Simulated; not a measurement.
# Structural relaxation of glassy 72SiO2-16K2O-12SrO (mol %) (92 atoms), part 2 of 3

How does glassy 72SiO2-16K2O-12SrO (mol %) (92 atoms) relax, and what do bonds, charges and levels look like afterwards?

Kohn-Sham DFT, PBE, PAW (set soft_2), plane waves.

The cell: 23 Si, 10 K, 4 Sr and 55 O. The quench rate of 50 K/ps far exceeds what a furnace or splat quench reaches. The starting topology of bonds comes from the classical model. Only the Γ point is sampled, in a cell whose shortest periodic width is 11 Å.

So far. Step 2 (Single point at the start): Neighbours are counted within 2.08 Å (O-Si), 3.43 Å (O-K), 3.08 Å (O-Sr).

## (3) Relaxation

With the cell held, the atoms are moved downhill towards a nearby minimum.

The input, input.yaml:

```yaml
crystal:
  lattice:
    - [11.35349, 0.0, 0.0]
    - [0.0, 11.35349, 0.0]
    - [0.0, 0.0, 11.35349]
  atoms:
    [... the 92 atom lines of step 2 ...]
kpoints:
  mp_grid: { grid: [1, 1, 1] }
hamiltonian:
  xc: pbe
scf:
  occupations: { method: fixed }
output:
  forces: true
relax:
  f_tol: 0.05
  max_steps: 120
```

The run is started by

```sh
$ dft run input.yaml --threads 4 --pin off --max-ram 8192MiB --backend cpu --events-out ev --progress --plain --runs-dir out
```

Numbers of over 12 decimals in the logs are rounded to 6 here.

Log:

```text
[...]
Crystal: 92 atoms, lattice volume = 1463.485 Å³
Basis set: ecut = 420 eV, 28425 PW (Γ), exchange–correlation on 160×160×160 points (8 copies of the dense FFT grid, shifted against one another)
Bands: 368, of which v1, the nominal top of the filled ones, is band 276 counted from 1 (275 counted from 0)
Symmetry: 1 space group operations
[...]
k-points: 1
[...]
SCF iter   1: F=—  HF=-75487.597834 eV  |F-HF|=—  |Δ(HF+E_count)|=         —  Δρ=1.98e-3  dr2=8.52e-2  ethr=1.77e-3  ⟨swp⟩=5.0  Hψ=1301  notcnv=0  defer=89
[...]
SCF iter   6: F=-75487.595624 eV  HF=-75487.595619 eV  |F-HF|=5.63e-6  |Δ(HF+E_count)|=   1.91e-5  Δρ=2.99e-5  dr2=1.47e-5  ethr=1.13e-8  ⟨swp⟩=3.0  Hψ=1184  notcnv=0
SCF 1 converged in 6 iterations: F = -75487.595624 eV  dr2 = 1.47e-5
[...]
relax step   1: F+E_penalty+E_count = -75487.59562414 eV  Δ(F+E_penalty+E_count) = +0.000e0 eV  max|allowed force component| = 2.912e0 eV/Å  Δτ_max = 0.0000 Å  (6 SCF iters, dr2 threshold 6.25e-5 eV, accepted)
[... from here on, the SCF cycles and remarks between the steps are left out ...]
relax step   2: F+E_penalty+E_count = -75490.55879863 eV  Δ(F+E_penalty+E_count) = -2.963e0 eV  max|allowed force component| = 1.515e0 eV/Å  Δτ_max = 0.1949 Å  (7 SCF iters, dr2 threshold 1.00e-4 eV, accepted)
relax step   3: F+E_penalty+E_count = -75491.93430421 eV  Δ(F+E_penalty+E_count) = -1.376e0 eV  max|allowed force component| = 9.647e-1 eV/Å  Δτ_max = 0.1945 Å  (7 SCF iters, dr2 threshold 1.00e-4 eV, accepted)
relax step   4: F+E_penalty+E_count = -75492.60346895 eV  Δ(F+E_penalty+E_count) = -6.692e-1 eV  max|allowed force component| = 7.169e-1 eV/Å  Δτ_max = 0.2000 Å  (7 SCF iters, dr2 threshold 1.00e-4 eV, accepted)
relax step   5: F+E_penalty+E_count = -75492.80975664 eV  Δ(F+E_penalty+E_count) = -2.063e-1 eV  max|allowed force component| = 4.889e-1 eV/Å  Δτ_max = 0.1256 Å  (6 SCF iters, dr2 threshold 1.00e-4 eV, accepted)
relax step   6: F+E_penalty+E_count = -75492.88786573 eV  Δ(F+E_penalty+E_count) = -7.811e-2 eV  max|allowed force component| = 6.821e-1 eV/Å  Δτ_max = 0.2000 Å  (7 SCF iters, dr2 threshold 1.00e-4 eV, accepted)
relax step   7: F+E_penalty+E_count = -75492.95922874 eV  Δ(F+E_penalty+E_count) = -7.136e-2 eV  max|allowed force component| = 3.220e-1 eV/Å  Δτ_max = 0.2000 Å  (7 SCF iters, dr2 threshold 1.00e-4 eV, accepted)
relax step   8: F+E_penalty+E_count = -75493.01164881 eV  Δ(F+E_penalty+E_count) = -5.242e-2 eV  max|allowed force component| = 2.099e-1 eV/Å  Δτ_max = 0.1671 Å  (7 SCF iters, dr2 threshold 2.31e-5 eV, accepted)
relax step   9: F+E_penalty+E_count = -75493.04339271 eV  Δ(F+E_penalty+E_count) = -3.174e-2 eV  max|allowed force component| = 1.412e-1 eV/Å  Δτ_max = 0.0825 Å  (7 SCF iters, dr2 threshold 9.82e-6 eV, accepted)
relax step  10: F+E_penalty+E_count = -75493.08644283 eV  Δ(F+E_penalty+E_count) = -4.305e-2 eV  max|allowed force component| = 1.639e-1 eV/Å  Δτ_max = 0.2000 Å  (7 SCF iters, dr2 threshold 8.47e-6 eV, accepted)
relax step  11: F+E_penalty+E_count = -75493.11309949 eV  Δ(F+E_penalty+E_count) = -2.666e-2 eV  max|allowed force component| = 2.367e-1 eV/Å  Δτ_max = 0.1596 Å  (7 SCF iters, dr2 threshold 1.22e-5 eV, accepted)
relax step  12: F+E_penalty+E_count = -75493.13351403 eV  Δ(F+E_penalty+E_count) = -2.041e-2 eV  max|allowed force component| = 2.195e-1 eV/Å  Δτ_max = 0.0576 Å  (5 SCF iters, dr2 threshold 5.60e-5 eV, accepted)
relax step  13: F+E_penalty+E_count = -75493.15137391 eV  Δ(F+E_penalty+E_count) = -1.786e-2 eV  max|allowed force component| = 1.416e-1 eV/Å  Δτ_max = 0.2000 Å  (7 SCF iters, dr2 threshold 4.14e-5 eV, accepted)
relax step  14: F+E_penalty+E_count = -75493.17756961 eV  Δ(F+E_penalty+E_count) = -2.620e-2 eV  max|allowed force component| = 9.984e-2 eV/Å  Δτ_max = 0.1097 Å  (7 SCF iters, dr2 threshold 8.34e-6 eV, accepted)
relax step  15: F+E_penalty+E_count = -75493.19046133 eV  Δ(F+E_penalty+E_count) = -1.289e-2 eV  max|allowed force component| = 7.986e-2 eV/Å  Δτ_max = 0.0465 Å  (7 SCF iters, dr2 threshold 4.15e-6 eV, accepted)
relax step  16: F+E_penalty+E_count = -75493.21319397 eV  Δ(F+E_penalty+E_count) = -2.273e-2 eV  max|allowed force component| = 1.063e-1 eV/Å  Δτ_max = 0.1040 Å  (7 SCF iters, dr2 threshold 3.17e-6 eV, accepted)
relax step  17: F+E_penalty+E_count = -75493.23993115 eV  Δ(F+E_penalty+E_count) = -2.674e-2 eV  max|allowed force component| = 4.157e-1 eV/Å  Δτ_max = 0.1970 Å  (7 SCF iters, dr2 threshold 7.23e-6 eV, accepted)
relax step  18: F+E_penalty+E_count = -75493.26478690 eV  Δ(F+E_penalty+E_count) = -2.486e-2 eV  max|allowed force component| = 2.274e-1 eV/Å  Δτ_max = 0.0638 Å  (5 SCF iters, dr2 threshold 1.00e-4 eV, accepted)
relax step  19: F+E_penalty+E_count = -75493.29930761 eV  Δ(F+E_penalty+E_count) = -3.452e-2 eV  max|allowed force component| = 9.411e-2 eV/Å  Δτ_max = 0.1804 Å  (7 SCF iters, dr2 threshold 1.55e-5 eV, accepted)
relax step  20: F+E_penalty+E_count = -75493.31236678 eV  Δ(F+E_penalty+E_count) = -1.306e-2 eV  max|allowed force component| = 1.828e-1 eV/Å  Δτ_max = 0.1950 Å  (10 SCF iters, accepted)
relax step  21: F+E_penalty+E_count = -75493.31514411 eV  Δ(F+E_penalty+E_count) = -2.777e-3 eV  max|allowed force component| = 1.506e-1 eV/Å  Δτ_max = 0.1406 Å  (7 SCF iters, dr2 threshold 5.72e-6 eV, accepted)
relax step  22: F+E_penalty+E_count = -75493.32493342 eV  Δ(F+E_penalty+E_count) = -9.789e-3 eV  max|allowed force component| = 6.014e-2 eV/Å  Δτ_max = 0.0546 Å  (5 SCF iters, dr2 threshold 1.54e-5 eV, accepted)
relax step  23: F+E_penalty+E_count = -75493.26534106 eV  Δ(F+E_penalty+E_count) = +5.959e-2 eV  max|allowed force component| = 3.666e-1 eV/Å  Δτ_max = 0.2000 Å  (10 SCF iters, rejected (line search))
relax step  24: F+E_penalty+E_count = -75493.33428597 eV  Δ(F+E_penalty+E_count) = -9.353e-3 eV  max|allowed force component| = 5.169e-2 eV/Å  Δτ_max = 0.0975 Å  (10 SCF iters, accepted)
relax step  25: F+E_penalty+E_count = -75493.33616845 eV  Δ(F+E_penalty+E_count) = -1.882e-3 eV  max|allowed force component| = 5.661e-2 eV/Å  Δτ_max = 0.0256 Å  (7 SCF iters, accepted)
relax step  26: F+E_penalty+E_count = -75493.33922043 eV  Δ(F+E_penalty+E_count) = -3.052e-3 eV  max|allowed force component| = 5.284e-2 eV/Å  Δτ_max = 0.0571 Å  (9 SCF iters, accepted)
relax step  27: F+E_penalty+E_count = -75493.34442349 eV  Δ(F+E_penalty+E_count) = -5.203e-3 eV  max|allowed force component| = 2.054e-1 eV/Å  Δτ_max = 0.1677 Å  (9 SCF iters, accepted)
relax step  28: F+E_penalty+E_count = -75493.35109151 eV  Δ(F+E_penalty+E_count) = -6.668e-3 eV  max|allowed force component| = 4.325e-1 eV/Å  Δτ_max = 0.1933 Å  (7 SCF iters, dr2 threshold 3.68e-5 eV, accepted)
relax step  29: F+E_penalty+E_count = -75493.37048458 eV  Δ(F+E_penalty+E_count) = -1.939e-2 eV  max|allowed force component| = 5.871e-1 eV/Å  Δτ_max = 0.1442 Å  (5 SCF iters, dr2 threshold 1.00e-4 eV, accepted)
relax step  30: F+E_penalty+E_count = -75493.42251236 eV  Δ(F+E_penalty+E_count) = -5.203e-2 eV  max|allowed force component| = 5.684e-1 eV/Å  Δτ_max = 0.1946 Å  (6 SCF iters, dr2 threshold 1.00e-4 eV, accepted)
relax step  31: F+E_penalty+E_count = -75493.47568742 eV  Δ(F+E_penalty+E_count) = -5.318e-2 eV  max|allowed force component| = 3.865e-1 eV/Å  Δτ_max = 0.1950 Å  (6 SCF iters, dr2 threshold 1.00e-4 eV, accepted)
relax step  32: F+E_penalty+E_count = -75493.54256360 eV  Δ(F+E_penalty+E_count) = -6.688e-2 eV  max|allowed force component| = 2.470e-1 eV/Å  Δτ_max = 0.1952 Å  (6 SCF iters, dr2 threshold 6.91e-5 eV, accepted)
relax step  33: F+E_penalty+E_count = -75493.56691976 eV  Δ(F+E_penalty+E_count) = -2.436e-2 eV  max|allowed force component| = 3.747e-1 eV/Å  Δτ_max = 0.1945 Å  (7 SCF iters, dr2 threshold 2.49e-5 eV, accepted)
relax step  34: F+E_penalty+E_count = -75493.58657147 eV  Δ(F+E_penalty+E_count) = -1.965e-2 eV  max|allowed force component| = 3.232e-1 eV/Å  Δτ_max = 0.0732 Å  (5 SCF iters, dr2 threshold 5.74e-5 eV, accepted)
relax step  35: F+E_penalty+E_count = -75493.60788076 eV  Δ(F+E_penalty+E_count) = -2.131e-2 eV  max|allowed force component| = 3.440e-1 eV/Å  Δτ_max = 0.0880 Å  (5 SCF iters, dr2 threshold 7.77e-5 eV, accepted)
relax step  36: F+E_penalty+E_count = -75493.64256565 eV  Δ(F+E_penalty+E_count) = -3.468e-2 eV  max|allowed force component| = 3.342e-1 eV/Å  Δτ_max = 0.1983 Å  (7 SCF iters, dr2 threshold 8.81e-5 eV, accepted)
relax step  37: F+E_penalty+E_count = -75493.66069697 eV  Δ(F+E_penalty+E_count) = -1.813e-2 eV  max|allowed force component| = 2.615e-1 eV/Å  Δτ_max = 0.0435 Å  (5 SCF iters, dr2 threshold 1.00e-4 eV, accepted)
relax step  38: F+E_penalty+E_count = -75493.67963869 eV  Δ(F+E_penalty+E_count) = -1.894e-2 eV  max|allowed force component| = 1.200e-1 eV/Å  Δτ_max = 0.0899 Å  (6 SCF iters, dr2 threshold 4.19e-5 eV, accepted)
relax step  39: F+E_penalty+E_count = -75493.69079386 eV  Δ(F+E_penalty+E_count) = -1.116e-2 eV  max|allowed force component| = 1.396e-1 eV/Å  Δτ_max = 0.0460 Å  (7 SCF iters, dr2 threshold 3.04e-6 eV, accepted)
relax step  40: F+E_penalty+E_count = -75493.65530586 eV  Δ(F+E_penalty+E_count) = +3.549e-2 eV  max|allowed force component| = 4.893e-1 eV/Å  Δτ_max = 0.1641 Å  (8 SCF iters, dr2 threshold 4.11e-6 eV, rejected (line search))
relax step  41: F+E_penalty+E_count = -75493.70046832 eV  Δ(F+E_penalty+E_count) = -9.674e-3 eV  max|allowed force component| = 6.593e-2 eV/Å  Δτ_max = 0.0630 Å  (9 SCF iters, accepted)
relax step  42: F+E_penalty+E_count = -75493.70262906 eV  Δ(F+E_penalty+E_count) = -2.161e-3 eV  max|allowed force component| = 3.759e-2 eV/Å  Δτ_max = 0.0343 Å  (8 SCF iters, accepted)
SCF converged after 8 iterations
Free energy (F): -75493.702629 eV
[...]
Internal energy: -75493.702629 eV  (E = F + TS)
E sigma→0 (E₀):  -75493.702629 eV
Fermi energy:    4.026614 eV
[...]
--- Forces (eV/Å), atoms counted from 1 ---
  atom   1  Si     0.00864053     0.01013571     0.00333412
  atom   2  Si    -0.01479712    -0.00815263     0.00441485
  atom   3  Si     0.01041576    -0.00998768     0.02135081
  atom   4  Si    -0.00985658    -0.01313229     0.01065153
  atom   5  Si    -0.00590261     0.00026966    -0.01724440
  atom   6  Si    -0.00185003     0.00424219    -0.02043776
  atom   7  Si    -0.01411029     0.00054861    -0.01013170
  atom   8  Si    -0.00223827    -0.00130145     0.00727789
  atom   9  Si     0.01718767     0.01045874    -0.00861484
  atom  10  Si    -0.00639338    -0.00586308    -0.01011668
  atom  11  Si    -0.00408982    -0.00151096     0.01026849
  atom  12  Si    -0.00863107     0.00575093    -0.00585919
  atom  13  Si    -0.02625904     0.02577892    -0.02926567
  atom  14  Si     0.00494769     0.01773440     0.00983577
[...]
atom  91  O      0.01055782    -0.00176351    -0.00622564
  atom  92  O      0.00379274    -0.00336099    -0.01961292
  max |Σ_I F_I| component: 3.32e-5 eV/Å
--- Relaxed structure (42 steps of the walk, 40 accepted, 0 SCFs on fresh bases) ---
  F+E_penalty+E_count = -75493.70262906 eV   max|allowed force component| = 3.759e-2 eV/Å
  atoms:
    - { symbol: Si, position: [0.237256, 0.101936, 0.652051] }
    - { symbol: Si, position: [0.926029, 0.519941, 0.564916] }
    - { symbol: Si, position: [0.996090, 0.256839, 0.622093] }
    - { symbol: Si, position: [0.698640, 0.420208, 0.425612] }
[...]
- { symbol: O, position: [0.971148, 0.031344, 0.136151] }
```

Run time: 4.1 min. Hardware: 4 threads of Intel Xeon Platinum 8488C (Sapphire Rapids), shared host; peak memory 1.7 GiB.

Relaxation path (22 of 42):

```csv
step,energy less that of the first step (eV),largest force component (eV/Å)
1,0.0000,2.9124
3,-4.3387,0.9647
5,-5.2141,0.4889
7,-5.3636,0.3220
9,-5.4478,0.1412
11,-5.5175,0.2367
13,-5.5557,0.1416
15,-5.5948,0.0799
17,-5.6443,0.4157
19,-5.7037,0.0941
21,-5.7195,0.1506
22,-5.7293,0.0601
24,-5.7387,0.0517
26,-5.7436,0.0528
28,-5.7555,0.4325
30,-5.8269,0.5684
32,-5.9469,0.2470
34,-5.9909,0.3232
36,-6.0469,0.3342
38,-6.0840,0.1200
40,-6.0597,0.4893
42,-6.1070,0.0376
```

Relaxation steps 23, 40 were tried and not accepted.

The atoms that moved most (Å):

| atom | dx | dy | dz | length |
| --- | --- | --- | --- | --- |
| O40 | -1.420 | -1.677 | 0.518 | 2.258 |
| O81 | 0.589 | -0.771 | -1.218 | 1.557 |
| K28 | -0.808 | -0.080 | 1.113 | 1.378 |
| O70 | -1.250 | -0.091 | -0.382 | 1.310 |
| O67 | 0.388 | 0.209 | 1.175 | 1.255 |
| O39 | -0.642 | 0.047 | 0.990 | 1.181 |
| K29 | -1.048 | -0.529 | 0.038 | 1.175 |
| K25 | -0.662 | -0.594 | 0.502 | 1.021 |

The relaxation changed the energy by -66.4 meV/atom, and atoms moved by 0.59 Å r.m.s., 2.3 Å at most.

## (4) Local order after relaxation

Bonds before and after, by the cutoffs listed below:

```
pair  bonds before  bonds after  mean before (Å)  mean after (Å)  spread before (Å)  spread after (Å)
O-Si            92           93            1.611           1.650              0.033             0.047
```

Density 2.57 g/cm³, 15.91 Å³ an atom.

g(r), total and by pair (bins of 0.2 Å):

| r (Å) | total | O-O | O-Si | O-K | O-Sr | Si-Si | Si-K |
| --- | --- | --- | --- | --- | --- | --- | --- |
| 1.50 | 0.56 | 0.00 | 1.85 | 0.00 | 0.00 | 0.00 | 0.00 |
| 1.70 | 4.07 | 0.00 | 13.62 | 0.00 | 0.00 | 0.00 | 0.00 |
| 1.90 | 0.08 | 0.00 | 0.27 | 0.00 | 0.00 | 0.00 | 0.00 |
| 2.10 | 0.00 | 0.00 | 0.00 | 0.00 | 0.00 | 0.00 | 0.00 |
| 2.30 | 0.10 | 0.00 | 0.00 | 0.19 | 1.45 | 0.00 | 0.00 |
| 2.50 | 0.71 | 0.96 | 0.00 | 0.82 | 4.98 | 0.00 | 0.00 |
| 2.70 | 2.64 | 6.39 | 0.00 | 2.00 | 1.84 | 0.00 | 0.00 |
| 2.90 | 0.53 | 0.38 | 0.00 | 2.28 | 0.33 | 1.28 | 0.00 |
| 3.10 | 0.79 | 0.40 | 0.24 | 1.45 | 0.84 | 5.09 | 0.53 |
| 3.30 | 0.79 | 0.57 | 0.42 | 1.17 | 0.23 | 2.09 | 2.07 |
| 3.50 | 0.96 | 0.56 | 1.25 | 0.78 | 0.44 | 0.36 | 2.26 |
| 3.70 | 0.97 | 0.68 | 1.24 | 0.68 | 0.19 | 0.00 | 2.53 |
| 3.90 | 1.11 | 0.73 | 1.73 | 0.70 | 0.70 | 0.14 | 2.00 |
| 4.10 | 1.19 | 0.96 | 1.83 | 0.87 | 1.42 | 0.26 | 0.90 |
| 4.30 | 0.91 | 0.68 | 1.46 | 0.52 | 1.41 | 0.59 | 0.56 |
| 4.50 | 0.96 | 0.92 | 0.78 | 1.10 | 1.56 | 0.97 | 1.01 |
| 4.70 | 1.04 | 1.20 | 0.77 | 1.00 | 1.32 | 1.41 | 1.13 |
| 4.90 | 1.25 | 1.56 | 0.71 | 1.58 | 1.45 | 1.29 | 0.95 |
| 5.10 | 1.18 | 1.51 | 0.79 | 1.51 | 1.23 | 0.93 | 0.38 |
| 5.30 | 1.01 | 1.25 | 0.93 | 0.98 | 0.38 | 1.34 | 0.81 |
| 5.50 | 0.82 | 0.64 | 0.90 | 0.88 | 1.15 | 1.10 | 0.93 |

Bonds by pair of elements; cutoffs follow the first minimum of g(r), held within bounds set by covalent radii, and pairs that aren't listed don't count as bonded:

```csv
pair A-B,cutoff (Å),bonds,mean length (Å),spread (Å),shortest (Å),B about A,A about B
O-Si,2.16,93,1.65,0.047,1.55,1.69,4.04
O-K,3.18,49,2.83,0.178,2.38,0.891,4.9
O-Sr,3.05,22,2.57,0.161,2.29,0.4,5.5
```

The cutoffs for O-K and O-Sr fall short of the minimum of g(r), so counts run low and odd coordinations can be artefacts.

How many atoms have how many bonded neighbours:

| element | mean | 2 | 3 | 4 | 5 | 6 | 7 |
| --- | --- | --- | --- | --- | --- | --- | --- |
| K | 4.9 | 0 | 0 | 3 | 6 | 0 | 1 |
| O | 2.98 | 15 | 27 | 12 | 1 | 0 | 0 |
| Si | 4.04 | 0 | 0 | 22 | 1 | 0 | 0 |
| Sr | 5.5 | 0 | 0 | 1 | 1 | 1 | 1 |

Bond angles (no mean is given where the spread exceeds 20°):

| angle | count | mean (°) | spread (°) |
| --- | --- | --- | --- |
| O-Si-O | 142 | 109 | 8.4 |
| O-K-O | 99 | - | - |
| K-O-Si | 72 | 108 | 19.2 |
| O-Sr-O | 52 | - | - |
| Si-O-Si | 38 | 141 | 12.1 |

Oxygen atoms by the number of network formers (Si, P, Ge, B, Al, As, Ga) bound to them:

```
network formers bound to O  O atoms  per cent
                         0        0         0
                         1       17      30.9
                         2       38      69.1
```

Network units: each former by its oxygen neighbours and how many of them bridge to another former:

| former | O neighbours | bridging O | atoms |
| --- | --- | --- | --- |
| Si | 4 | 1 | 1 |
| Si | 4 | 2 | 1 |
| Si | 4 | 3 | 12 |
| Si | 4 | 4 | 8 |
| Si | 5 | 5 | 1 |

Bond length by coordination (bonds to H left out):

| element | coordination | atoms | mean bond length (Å) |
| --- | --- | --- | --- |
| K | 4 | 3 | 2.81 |
| K | 5 | 6 | 2.83 |
| K | 7 | 1 | 2.91 |
| O | 2 | 15 | 1.67 |
| O | 3 | 27 | 2.12 |
| O | 4 | 12 | 2.39 |
| O | 5 | 1 | 2.54 |
| Si | 4 | 22 | 1.65 |
| Si | 5 | 1 | 1.75 |
| Sr | 4 | 1 | 2.44 |
| Sr | 5 | 1 | 2.55 |
| Sr | 6 | 1 | 2.56 |
| Sr | 7 | 1 | 2.65 |

Rings of the network by King's shortest-path rule, up to 12 atoms, one path for each pair of neighbours; H, halogens, alkali and alkaline-earth atoms are left out, and the last column divides by all other atoms, bonded or not:

| ring size (atoms) | rings | per network atom |
| --- | --- | --- |
| 8 | 4 | 0.051 |
| 10 | 4 | 0.051 |
| 12 | 4 | 0.051 |

For some of the pairs, g(r) has its first main peak near 2.7 Å (O-O), 1.6 Å (O-Si), 2.9 Å (O-K), 2.5 Å (O-Sr), 3.1 Å (Si-Si) and 3.8 Å (Si-K). The O-Si-O angle averages 109° with a spread of 8°. 69 % of the oxygens bridge two formers (Si) and 31 % are non-bridging. The commonest Si unit has 4 oxygens, 3 of them shared with other formers (12 of 23 atoms). Rings of 8, 10 and 12 atoms are the most common (33 % each of those counted); sizes run from 8 to 12, where the search stops.

[end of part 2 of 3]

[Logs are printed without paths, hosts, clocks, repeated set-up lines and the standing remarks that a program may print on its own settings, such as how far it seeks lower states.]

[Hosts, paths, dates, database ids (printed as entryN), source tags and the programs' standing remarks are cut or masked in the printed files.]
